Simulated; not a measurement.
# A thicker film of Li2Se (111) from two thinner ones

In a field along its normal an insulating film takes a dipole p. Written as a length, p/(ε₀AE), it should grow by 1 − 1/ε for each ångström added.

How it was computed: unnamed code, plane waves with PAW datasets (the program's set soft_2), PBE; antifluorite films relaxed at a bulk in-plane lattice constant near the measured one, then held in weak fields of both signs with a dipole correction (A is the cell's area, E the outer field).

| run | distance between the outer atoms (Å) | p/(ε₀AE) (Å) |
| --- | --- | --- |
| 2 units | 4.809 | 5.911 |
| 3 units | 8.283 | 8.593 |
| 5 units | 15.222 | ? |

**Question.** What value belongs in the row marked “?”, and how far can the other rows tell?

Two rows fix a line: slope = (8.593 − 5.911) / (8.283 − 4.809) = 0.7720, intercept 2.1985. That slope means ε = 1/(1 − 0.7720) = 4.39. At 15.222 it gives 0.7720 × 15.222 + 2.1985 = 13.950 Å, beyond the rows fitted. Rounding of the rows alone allows about ±0.004 Å there; two rows can't show whether the line holds.

The run itself gives 13.936 Å: a miss of −0.014 Å, or 0.1 % of the value. The length is met to within 1 %, though ε is more sensitive than the length: the two thickest films give ε = 4.35.

**Limits.** This is the electronic response alone. A unit is one step of the cut along the normal (a plane, a pair of planes or a cell), and the layers relax along it, away from their bulk spacing where the functional's lattice constant differs from the one held.

Wall times in the study that this comes from, which may hold more runs than are used here (Li2Se), all on 4 threads of Arm Neoverse V1, shared host:

| run | level | atoms | k-mesh | cutoff | runs | wall time |
| --- | --- | --- | --- | --- | --- | --- |
| relaxation of atoms | PBE | 6 | 6×6×1 | 420 eV | 3 | 5.1 to 13 s each |
| SCF | PBE | 6 | 6×6×1 | 420 eV | 2 | 2.7 s each |
| relaxation of atoms | PBE | 9 | 6×6×1 | 420 eV | 3 | 8.9 to 22 s each |
| SCF | PBE | 9 | 6×6×1 | 420 eV | 2 | 4.7 s each |
| relaxation of atoms and DOS | PBE | 15 | 6×6×1 | 420 eV | 1 | 52 s |
| SCF | PBE | 15 | 6×6×1 | 420 eV | 2 | 11 to 12 s each |
| relaxation of atoms | PBE | 15 | 6×6×1 | 420 eV | 2 | 20 to 21 s each |
| SCF and bands | PBE | 3 | 8×8×8 | 420 eV | 1 | 1.1 s |
| align-bands (post-processing) | PBE | 15 | – | – | 2 | 0.06 to 0.08 s each |
| SCF | HSE06 | 3 | 6×6×6 | 420 eV | 1 | 6.8 s |
